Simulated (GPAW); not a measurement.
Records of electronic-structure calculations.

```
HfSi2As4 monolayer in an electric field
1.0
     3.79107    0.00000    0.00000
    -1.89553    3.28316    0.00000
     0.00000    0.00000   23.99710
As Si Hf
4 2 1
Direct
  0.00000 0.00000 0.29170
  0.33333 0.66667 0.43470
  0.33333 0.66667 0.56530
  0.00000 0.00000 0.70830
  0.33333 0.66667 0.33626
  0.33333 0.66667 0.66374
  0.00000 0.00000 0.50000
# method: GPAW, PAW setups; slab in vacuum (and 2 further levels or steps)
# program: GPAW 26.7.0
# settings of one run: mode pw, cutoff 400 eV, PBE, k mesh (9, 9), fermi-dirac smearing, smearing width 0.05 eV, nbands 200, dipole on, probe 4.8 Å, vac 7 Å
# cost: 10 runs, 41 min in all on 1 thread of Intel Xeon Platinum 8488C (Sapphire Rapids), shared host (the runs of this entry)
# notes: The layer’s cell and atoms come from the relaxation; spin-orbit coupling and temperature are left out.
# work function, upper and lower face: 5.013 and 5.024 eV
# dipole along the normal: 5.4e-4 e Å, near the numerical noise
# induced dipole per field: 0.830 e Å per V/Å
# out-of-plane polarisability per area, α/(ε0 A): 12.1 Å
```

[Logs are printed without paths, hosts, clocks, repeated set-up lines and the standing remarks that a program may print on its own settings, such as how far it seeks lower states.]

[Hosts, paths, dates, database ids (printed as entryN), source tags and the programs' standing remarks are cut or masked in the printed files.]
